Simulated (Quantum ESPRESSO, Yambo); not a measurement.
# Excitons of GeH (chair-type functionalised monolayer) on ever denser meshes, part 2 of 4

Wanted: excitons and ε₂ of GeH (chair-type functionalised monolayer), with cost.

Quantum ESPRESSO 7.5 and Yambo 5.3.0; PBE and many-body steps on it, plane waves. Known limits of the many-body steps: not at the basis limit; no spin-orbit coupling; bindings not settled in the k mesh.

So far. Step 4 (Screening and self-energy, 6×6×1 mesh, 137 bands …): The gap on the mesh goes from 1.01 eV to 2.14 eV, a correction of +1.13 eV. Step 5 (Excitons): The lowest state lies at 1.350 eV, 0.790 eV under the direct gap.

### Step 6. Levels from G0W0

This step: Bethe-Salpeter equation on PBE with G0W0 levels, plane waves, norm-conserving pseudopotentials.

File bse3.in:

```
optics
bss
bse
em1s
dipoles
rim_cut
rim_w
RandQpts= 3000000
RandGvec= 100 RL
CUTGeo= "slab z"
RandGvecW= 9 RL
Chimod= "HARTREE"
BSKmod= "SEX"
BSEmod= "resonant"
BSSmod= "d"
BSENGexx= 30 Ry
BSENGBlk= 6 Ry
% BSEQptR
 1 | 1 |
%
% BSEBands
 21 | 24 |
%
% BEnRange
 0 | 6 | eV
%
% BDmRange
 0.1 | 0.1 | eV
%
BEnSteps= 121
% BLongDir
 1 | 0 | 0 |
%
% BndsRnXs
 1 | 76 |
%
NGsBlkXs= 6 Ry
% LongDrXs
 1 | 1 | 0 |
%
KfnQPdb= "E < ./gw1/ndb.QP"
WRbsWF
```

The run is started by

```
OMP_NUM_THREADS=1 mpirun -n 4 yambo -F bse3.in -J bse3,bse2_W -C bse3 > bse3.log
```

The program printed:

```text
 Yambo, version 5.3.0

 [02] CORE Variables Setup
 =========================

  [... cell, symmetries and grids as in the set-up ...]

  [02.05] Energies & Occupations
  ==============================

  [X] === General ===
  [X] Electronic Temperature                        :  0.000000  0.000000 [eV K]
  [X] Bosonic    Temperature                        :  0.000000  0.000000 [eV K]
  [X] Finite Temperature mode                       : no
  [X] El. density                                   :  0.18850E+24 [cm-3]
  [X] Fermi Level                                   : -2.091276 [eV]

  [X] === Gaps and Widths ===
  [X] Conduction Band Min                           :  1.007750 [eV]
  [X] Valence Band Max                              :  0.000000 [eV]
  [X] Filled Bands                                  :  23
  [X] Empty Bands                                   :   24  137
  [X] Direct Gap                                    :  1.007750 [eV]
  [X] Direct Gap localized at k                     :  1
  [X] Indirect Gap                                  :  1.007750 [eV]
  [X] Indirect Gap between kpts                     :  1  1
  [X] Last valence band width                       :  3.002820 [eV]
  [X] 1st conduction band width                     :  3.376807 [eV]

 [03] Transferred momenta grid and indexing
 ==========================================

 IBZ Q-points                                      :   7
 BZ  Q-points                                      :   36

 K/Q-points units:
 rlu = crystal or reduced units; cc = cartesian coordinates; iku = interal k-units

 Q [1]          [rlu]:  0.000000  0.000000  0.000000
 Q [2]          [rlu]: -0.18861E-17  0.16667       0.0000
 Q [3]          [rlu]: -0.37721E-17  0.33333       0.0000
[...]
[K+QP] Conduction Band Min                        :  2.139679 [eV]
  [K+QP] Valence Band Max                           : -0.157780E-3 [eV]
  [K+QP] Filled Bands                               :  23
  [K+QP] Empty Bands                                :   24  137
  [K+QP] Direct Gap                                 :  2.139837 [eV]
  [K+QP] Direct Gap localized at k                  :  1
  [K+QP] Indirect Gap                               :  2.139837 [eV]
  [K+QP] Indirect Gap between kpts                  :  1  1
  [K+QP] Last valence band width                    :  3.532267 [eV]
  [K+QP] 1st conduction band width                  :  3.098388 [eV]

  [coarse-grid] Minimum Bare Gap        [ev]:  1.007750
  [coarse-grid] Minimum Gap Correction  [ev]:  1.132087

  Eqp @ K [1]
  -163.5865 -163.5849 -110.7339 -110.7339 -110.7251 -110.7251 -110.6873 -110.6867
  -24.58158 -24.58158 -24.51590 -24.51590 -24.48894 -24.44091 -24.35098 -24.35098
   -24.3343     -24.3343     -11.6198     -6.76354     -3.01972      0.00000    -0.157780E-3   2.13968
[...]
Eqp @ K [2]
[...]
Eqp @ K [3]
[...]
Eqp @ K [4]
[...]
Eqp @ K [5]
[...]
Eqp @ K [6]
[...]
Eqp @ K [7]
[...]
9.57529   9.57529   9.66674   9.97946  10.80356  10.80356  11.04772  11.04772
   11.71827  11.98871  13.57837  13.57837  13.96839  13.96839  14.41863  15.28554

 [07] Dipoles
 ============

  [07.01] Setup: observables and procedures
  =========================================

  [WARNING] [r,Vnl^pseudo] included in position and velocity dipoles.

  [WARNING] In case H contains other non local terms, these are neglected

 [08] Static Dielectric Matrix
 =============================

    [09.01.05.03] Main kernel loop
    ==============================

    [09.01.05.04] Wave-Function Phases
    ==================================

    [BSE] WF phases found       :  77.38095 [o/o]

   [09.01.06] BSE solver(s) @q1
   ============================

   [09.01.07] Diago Solver @q1
   ===========================

 [12] Game Over & Game summary
```

Numbers from this step:

| Property | Result |
| --- | --- |
| transitions in the window | 108 |
| direct gap of the transition levels | 2.140 eV |
| lowest state | 1.353 eV |
| first strong exciton (over a fiftieth of the strongest listed) | 1.353 eV |
| binding of the lowest state below the direct gap | 0.7868 eV |

The lowest state lies at 1.353 eV, 0.787 eV under the direct gap.

### Step 7. Triplet (no exchange term)

This step: Bethe-Salpeter equation on PBE with a scissors shift, plane waves, norm-conserving pseudopotentials.

bse4.in, as its differences from bse3.in of step 6:

```diff
@@ -15,3 +15,3 @@
 BSSmod= "d"
-BSENGexx= 30 Ry
+BSENGexx= 1 RL
 BSENGBlk= 6 Ry
@@ -40,3 +40,5 @@
 %
-KfnQPdb= "E < ./gw1/ndb.QP"
+% KfnQP_E
+ 1.132 | 1.0 | 1.0 |
+%
 WRbsWF
```

The run is started by

```
OMP_NUM_THREADS=1 mpirun -n 4 yambo -F bse4.in -J bse4,bse2_W -C bse4 > bse4.log
```

The program printed:

```text
 Yambo, version 5.3.0

 [02] CORE Variables Setup
 =========================

  [... cell, symmetries and grids as in the set-up ...]

  [02.05] Energies & Occupations
  ==============================

  [X] === General ===
  [X] Electronic Temperature                        :  0.000000  0.000000 [eV K]
  [X] Bosonic    Temperature                        :  0.000000  0.000000 [eV K]
  [X] Finite Temperature mode                       : no
  [X] El. density                                   :  0.18850E+24 [cm-3]
  [X] Fermi Level                                   : -2.091276 [eV]

  [X] === Gaps and Widths ===
  [X] Conduction Band Min                           :  1.007750 [eV]
  [X] Valence Band Max                              :  0.000000 [eV]
  [X] Filled Bands                                  :  23
  [X] Empty Bands                                   :   24  137
  [X] Direct Gap                                    :  1.007750 [eV]
  [X] Direct Gap localized at k                     :  1
  [X] Indirect Gap                                  :  1.007750 [eV]
  [X] Indirect Gap between kpts                     :  1  1
  [X] Last valence band width                       :  3.002820 [eV]
  [X] 1st conduction band width                     :  3.376807 [eV]

 [03] Transferred momenta grid and indexing
 ==========================================

 IBZ Q-points                                      :   7
 BZ  Q-points                                      :   36

 K/Q-points units:
 rlu = crystal or reduced units; cc = cartesian coordinates; iku = interal k-units

 Q [1]          [rlu]:  0.000000  0.000000  0.000000
 Q [2]          [rlu]: -0.18861E-17  0.16667       0.0000
 Q [3]          [rlu]: -0.37721E-17  0.33333       0.0000
[...]
[K+QP] Conduction Band Min                        :  2.139750 [eV]
  [K+QP] Valence Band Max                           :  0.000000 [eV]
  [K+QP] Filled Bands                               :  23
  [K+QP] Empty Bands                                :   24  137
  [K+QP] Direct Gap                                 :  2.139750 [eV]
  [K+QP] Direct Gap localized at k                  :  1
  [K+QP] Indirect Gap                               :  2.139750 [eV]
  [K+QP] Indirect Gap between kpts                  :  1  1
  [K+QP] Last valence band width                    :  3.002820 [eV]
  [K+QP] 1st conduction band width                  :  3.376807 [eV]

  [coarse-grid] Minimum Bare Gap        [ev]:  1.007750
  [coarse-grid] Minimum Gap Correction  [ev]:  1.132000

  Eqp @ K [1]
  -163.0018 -163.0002 -110.1492 -110.1492 -110.1404 -110.1404 -110.1026 -110.1021
  -23.99690 -23.99690 -23.93122 -23.93122 -23.90427 -23.85623 -23.76630 -23.76630
   -23.7496     -23.7496     -11.0351     -6.17887     -2.43504    -0.292960E-7   0.00000      2.13975
[...]
Eqp @ K [2]
[...]
Eqp @ K [3]
[...]
Eqp @ K [4]
[...]
Eqp @ K [5]
[...]
Eqp @ K [6]
[...]
Eqp @ K [7]
[...]
9.85378   9.85378   9.94523  10.25795  11.08205  11.08205  11.32621  11.32621
   11.99676  12.26720  13.85686  13.85686  14.24688  14.24688  14.69712  15.56403

 [07] Dipoles
 ============

  [07.01] Setup: observables and procedures
  =========================================

  [WARNING] [r,Vnl^pseudo] included in position and velocity dipoles.

  [WARNING] In case H contains other non local terms, these are neglected

 [08] Static Dielectric Matrix
 =============================

    [09.01.05.03] Main kernel loop
    ==============================

    [09.01.05.04] Wave-Function Phases
    ==================================

    [BSE] WF phases found       :  77.38095 [o/o]

   [09.01.06] BSE solver(s) @q1
   ============================

   [09.01.07] Diago Solver @q1
   ===========================

 [12] Game Over & Game summary
```

The lowest triplet lies at 1.316 eV; without spin-orbit coupling triplets are dark, so no spectrum is read.

### Step 8. Beyond Tamm-Dancoff

bse5.in, as its differences from bse4.in of step 7:

```diff
@@ -13,5 +13,5 @@
 BSKmod= "SEX"
-BSEmod= "resonant"
+BSEmod= "coupling"
 BSSmod= "d"
-BSENGexx= 1 RL
+BSENGexx= 30 Ry
 BSENGBlk= 6 Ry
```

The run is started by

```
OMP_NUM_THREADS=1 mpirun -n 4 yambo -F bse5.in -J bse5,bse2_W -C bse5 > bse5.log
```

The program printed:

```text
 Yambo, version 5.3.0

 [02] CORE Variables Setup
 =========================

  [... cell, symmetries and grids as in the set-up ...]

  [02.05] Energies & Occupations
  ==============================

  [X] === General ===
  [X] Electronic Temperature                        :  0.000000  0.000000 [eV K]
  [X] Bosonic    Temperature                        :  0.000000  0.000000 [eV K]
  [X] Finite Temperature mode                       : no
  [X] El. density                                   :  0.18850E+24 [cm-3]
[...]
=========================================

  [WARNING] [r,Vnl^pseudo] included in position and velocity dipoles.

  [WARNING] In case H contains other non local terms, these are neglected

 [08] Static Dielectric Matrix
 =============================

    [09.01.05.03] Main kernel loop
    ==============================

    [09.01.05.04] Wave-Function Phases
    ==================================

    [BSE] WF phases found       :  77.38095 [o/o]

   [09.01.06] BSE solver(s) @q1
   ============================

   [09.01.07] Diago Solver @q1
   ===========================

   [WARNING] Parallel non-herm diag not yet implemented. Switching to LK

 [12] Game Over & Game summary
```

This step gave:

* transitions in the window: 108
* direct gap of the transition levels: 2.140 eV
* lowest state: 1.351 eV
* first strong exciton (over a fiftieth of the strongest listed): 1.351 eV
* binding of the lowest state below the direct gap: 0.7886 eV

The lowest state lies at 1.351 eV, 0.789 eV under the direct gap.

### Step 9. Finite momentum (q 2)

File bse6.in:

```
optics
bss
bse
em1s
dipoles
rim_cut
rim_w
RandQpts= 3000000
RandGvec= 100 RL
CUTGeo= "slab z"
RandGvecW= 9 RL
Chimod= "HARTREE"
BSKmod= "SEX"
BSEmod= "resonant"
BSSmod= "d"
BSENGexx= 30 Ry
BSENGBlk= 6 Ry
% BSEQptR
 2 | 2 |
%
% BSEBands
 22 | 24 |
%
% BEnRange
 0 | 5 | eV
%
% BDmRange
 0.1 | 0.1 | eV
%
BEnSteps= 101
% BLongDir
 1 | 0 | 0 |
%
% BndsRnXs
 1 | 76 |
%
NGsBlkXs= 6 Ry
% LongDrXs
 1 | 1 | 0 |
%
% KfnQP_E
 1.132 | 1.0 | 1.0 |
%
WRbsWF
```

The run is started by

```
OMP_NUM_THREADS=1 mpirun -n 4 yambo -F bse6.in -J bse6,bse2_W -C bse6 > bse6.log
```

The program printed:

```text
 Yambo, version 5.3.0

 [02] CORE Variables Setup
 =========================

  [... cell, symmetries and grids as in the set-up ...]

  [02.05] Energies & Occupations
  ==============================

  [X] === General ===
  [X] Electronic Temperature                        :  0.000000  0.000000 [eV K]
  [X] Bosonic    Temperature                        :  0.000000  0.000000 [eV K]
  [X] Finite Temperature mode                       : no
  [X] El. density                                   :  0.18850E+24 [cm-3]
[...]
[07] Dipoles
 ============

  [07.01] Setup: observables and procedures
  =========================================

  [WARNING] [r,Vnl^pseudo] included in position and velocity dipoles.

  [WARNING] In case H contains other non local terms, these are neglected

 [08] Static Dielectric Matrix
 =============================

    [09.01.05.03] Main kernel loop
    ==============================

    [09.01.05.04] Wave-Function Phases
    ==================================

    [BSE] WF phases found       :  75.39683 [o/o]

   [09.01.06] BSE solver(s) @q2
   ============================

   [09.01.07] Diago Solver @q2
   ===========================

 [12] Game Over & Game summary
```

Numbers from this step:

* transitions in the window: 72
* lowest state: 1.854 eV
* first strong exciton (over a fiftieth of the strongest listed): 2.800 eV

The lowest state lies at 1.854 eV.

Sheet polarisability (bohr); longitudinal response along q; broadening 0.1 eV; transition window only; momentum transfer q number 2. Limits: finite bands, cutoff and mesh; no spin-orbit coupling; exciton not shown settled in the k mesh. Table of Im polarisability of the sheet by photon energy; read off at these points:

| photon energy (eV) | BSE | no electron-hole interaction |
| --- | --- | --- |
| 0.00 | 0.00876 | 0.0107 |
| 0.15 | 0.00914 | 0.0112 |
| 0.35 | 0.00970 | 0.0119 |
| 0.50 | 0.0102 | 0.0125 |
| 0.70 | 0.0108 | 0.0134 |
| 0.85 | 0.0114 | 0.0141 |
| 1.05 | 0.0122 | 0.0151 |
| 1.20 | 0.0130 | 0.0160 |
| 1.40 | 0.0140 | 0.0174 |
| 1.55 | 0.0150 | 0.0185 |
| 1.70 | 0.0161 | 0.0198 |
| 1.90 | 0.0180 | 0.0217 |
| 2.05 | 0.0197 | 0.0234 |
| 2.25 | 0.0231 | 0.0260 |
| 2.40 | 0.0274 | 0.0285 |
| 2.60 | 0.0423 | 0.0325 |
| 2.75 | 0.0929 | 0.0364 |
| 2.95 | 0.0695 | 0.0439 |
| 3.10 | 0.0742 | 0.0531 |
| 3.30 | 0.198 | 0.0811 |
| 3.45 | 0.496 | 0.167 |
| 3.50 | 0.528 | 0.228 |
| 3.60 | 0.261 | 0.214 |
| 3.80 | 0.115 | 0.166 |
| 3.95 | 0.163 | 0.302 |
| 4.10 | 0.314 | 0.757 |
| 4.15 | 0.247 | 1.04 |
| 4.30 | 0.195 | 0.912 |
| 4.40 | 0.242 | 0.431 |
| 4.50 | 0.169 | 0.297 |
| 4.65 | 0.194 | 0.340 |
| 4.85 | 0.353 | 0.678 |
| 4.95 | 0.616 | 0.460 |
| 5.00 | 0.576 | 0.474 |

### Step 10. Finite momentum (q 3)

bse7.in, as its differences from bse6.in of step 9:

```diff
@@ -18,3 +18,3 @@
 % BSEQptR
- 2 | 2 |
+ 3 | 3 |
 %
```

The run is started by

```
OMP_NUM_THREADS=1 mpirun -n 4 yambo -F bse7.in -J bse7,bse2_W -C bse7 > bse7.log
```

The program printed:

```text
 Yambo, version 5.3.0

 [02] CORE Variables Setup
 =========================

  [... cell, symmetries and grids as in the set-up ...]

  [02.05] Energies & Occupations
  ==============================

  [X] === General ===
  [X] Electronic Temperature                        :  0.000000  0.000000 [eV K]
  [X] Bosonic    Temperature                        :  0.000000  0.000000 [eV K]
  [X] Finite Temperature mode                       : no
  [X] El. density                                   :  0.18850E+24 [cm-3]
[...]
[07] Dipoles
 ============

  [07.01] Setup: observables and procedures
  =========================================

  [WARNING] [r,Vnl^pseudo] included in position and velocity dipoles.

  [WARNING] In case H contains other non local terms, these are neglected

 [08] Static Dielectric Matrix
 =============================

    [09.01.05.03] Main kernel loop
    ==============================

    [09.01.05.04] Wave-Function Phases
    ==================================

    [BSE] WF phases found       :  75.39683 [o/o]

   [09.01.06] BSE solver(s) @q3
   ============================

   [09.01.07] Diago Solver @q3
   ===========================

 [12] Game Over & Game summary
```

This step gave:

| Property | Result |
| --- | --- |
| transitions in the window | 72 |
| lowest state | 2.364 eV |
| first strong exciton (over a fiftieth of the strongest listed) | 3.682 eV |

The lowest state lies at 2.364 eV.

The Im polarisability of the sheet has structure finer than the step of the table below, so its rows give means over 0.2 eV, whole bins alone (the curve runs from 0 to 5 eV). Peaks (eV: height): BSE 3.70: 0.224, 4.70: 0.338; no electron-hole interaction 4.45: 0.303.

Sheet polarisability (bohr); longitudinal response along q; broadening 0.1 eV; transition window only; momentum transfer q number 3. Limits: finite bands, cutoff and mesh; no spin-orbit coupling; exciton not shown settled in the k mesh. The Im polarisability of the sheet by photon energy; means over each step:

```csv
photon energy (eV),BSE,no electron-hole interaction
0.2,0.00332,0.00331
0.4,0.00355,0.00353
0.6,0.00380,0.00377
0.8,0.00408,0.00403
1.0,0.00439,0.00433
1.2,0.00475,0.00466
1.4,0.00516,0.00504
1.6,0.00563,0.00546
1.8,0.00619,0.00595
2.0,0.00685,0.00651
2.2,0.00768,0.00716
2.4,0.00883,0.00792
2.6,0.0101,0.00884
2.8,0.0119,0.00998
3.0,0.0148,0.0115
3.2,0.0207,0.0139
3.4,0.0385,0.0156
3.6,0.138,0.0188
3.8,0.134,0.0242
4.0,0.0648,0.0355
4.2,0.0552,0.0757
4.4,0.0870,0.241
4.6,0.247,0.142
4.8,0.294,0.108
```

### Step 11. RPA with local fields (no direct term)

File bse8.in:

```
optics
bss
bse
em1s
dipoles
rim_cut
rim_w
RandQpts= 3000000
RandGvec= 100 RL
CUTGeo= "slab z"
RandGvecW= 9 RL
Chimod= "HARTREE"
BSKmod= "HARTREE"
BSEmod= "resonant"
BSSmod= "h"
BSENGexx= 30 Ry
BSENGBlk= 6 Ry
% BSEQptR
 1 | 1 |
%
% BSEBands
 21 | 28 |
%
% BEnRange
 0 | 7 | eV
%
% BDmRange
 0.1 | 0.1 | eV
%
BEnSteps= 141
% BLongDir
 1 | 0 | 0 |
%
% BndsRnXs
 1 | 76 |
%
NGsBlkXs= 6 Ry
% LongDrXs
 1 | 1 | 0 |
%
% KfnQP_E
 1.132 | 1.0 | 1.0 |
%
BSHayTrs= -0.02
```

The run is started by

```
OMP_NUM_THREADS=1 mpirun -n 4 yambo -F bse8.in -J bse8,bse2_W -C bse8 > bse8.log
```

The program printed:

```text
 Yambo, version 5.3.0

 [02] CORE Variables Setup
 =========================

  [... cell, symmetries and grids as in the set-up ...]

  [02.05] Energies & Occupations
  ==============================

  [X] === General ===
  [X] Electronic Temperature                        :  0.000000  0.000000 [eV K]
  [X] Bosonic    Temperature                        :  0.000000  0.000000 [eV K]
  [X] Finite Temperature mode                       : no
  [X] El. density                                   :  0.18850E+24 [cm-3]
[...]
Found compatible q grid: 2D
    q_min[ 1 ]:  0.16667      0.23454E-11   0.0000     [rlu]
     0.166667  0.083333  0.000000 [iku]
    q_min[ 2 ]:  0.18861E-17  0.16667       0.0000     [rlu]
     0.47270E-11  0.16667       0.0000     [iku]
    G-vectors :   9

    [09.01.05.02] Main kernel loop
    ==============================

   [09.01.06] BSE solver(s) @q1
   ============================

   [09.01.07] Haydock Solver in the optics basis @q1 using the hermitian scheme
   ============================================================================

   Accuracy (requested)      : -0.020000 [o/o]
   Iterations                :   40

 [12] Game Over & Game summary
```

Numbers from this step:

```yaml
transitions_in_the_window: 540
direct_gap_of_the_transition_levels: 2.140 eV
```

The Im polarisability of the sheet has structure finer than the step of the table below, so its rows give means over 0.25 eV, whole bins alone (the curve runs from 0 to 7 eV). Peaks (eV: height): BSE 2.150: 72.2, 4.050: 27.9, 4.450: 33.5; no electron-hole interaction 2.150: 74.7, 4.050: 34.7, 4.400: 34.7.

Sheet polarisability (bohr); field along x; broadening 0.1 eV; transition window only. Limits: finite bands, cutoff and mesh; no spin-orbit coupling. Table of Im polarisability of the sheet by photon energy; means over each step:

```csv
photon energy (eV),BSE,no electron-hole interaction
0.25,0.255,0.268
0.50,0.327,0.345
0.75,0.438,0.464
1.00,0.625,0.667
1.25,0.980,1.06
1.50,1.80,1.99
1.75,4.59,5.33
2.00,26.0,32.3
2.25,43.9,39.4
2.50,7.31,6.43
2.75,2.55,2.45
3.00,1.54,1.58
3.25,1.36,1.51
3.50,1.76,2.16
3.75,4.03,5.90
4.00,18.8,25.5
4.25,16.1,19.2
4.50,30.7,28.3
4.75,12.1,8.15
5.00,3.35,3.02
5.25,4.80,4.86
5.50,2.36,2.03
5.75,1.24,1.22
6.00,1.11,1.23
6.25,2.32,3.27
6.50,3.46,4.20
6.75,3.47,3.78
```

[end of part 2 of 4]

[Paths, hosts, dates, memory and timing lines, banners, echoed tables and standing remarks are left out of the program output.]

[Logs are printed without paths, hosts, clocks, repeated set-up lines and the standing remarks that a program may print on its own settings, such as how far it seeks lower states.]

[Runs of the session that timed out or met a known fault of the program may be left out.]

[Hosts, paths, dates, database ids (printed as entryN), source tags and the programs' standing remarks are cut or masked in the printed files.]
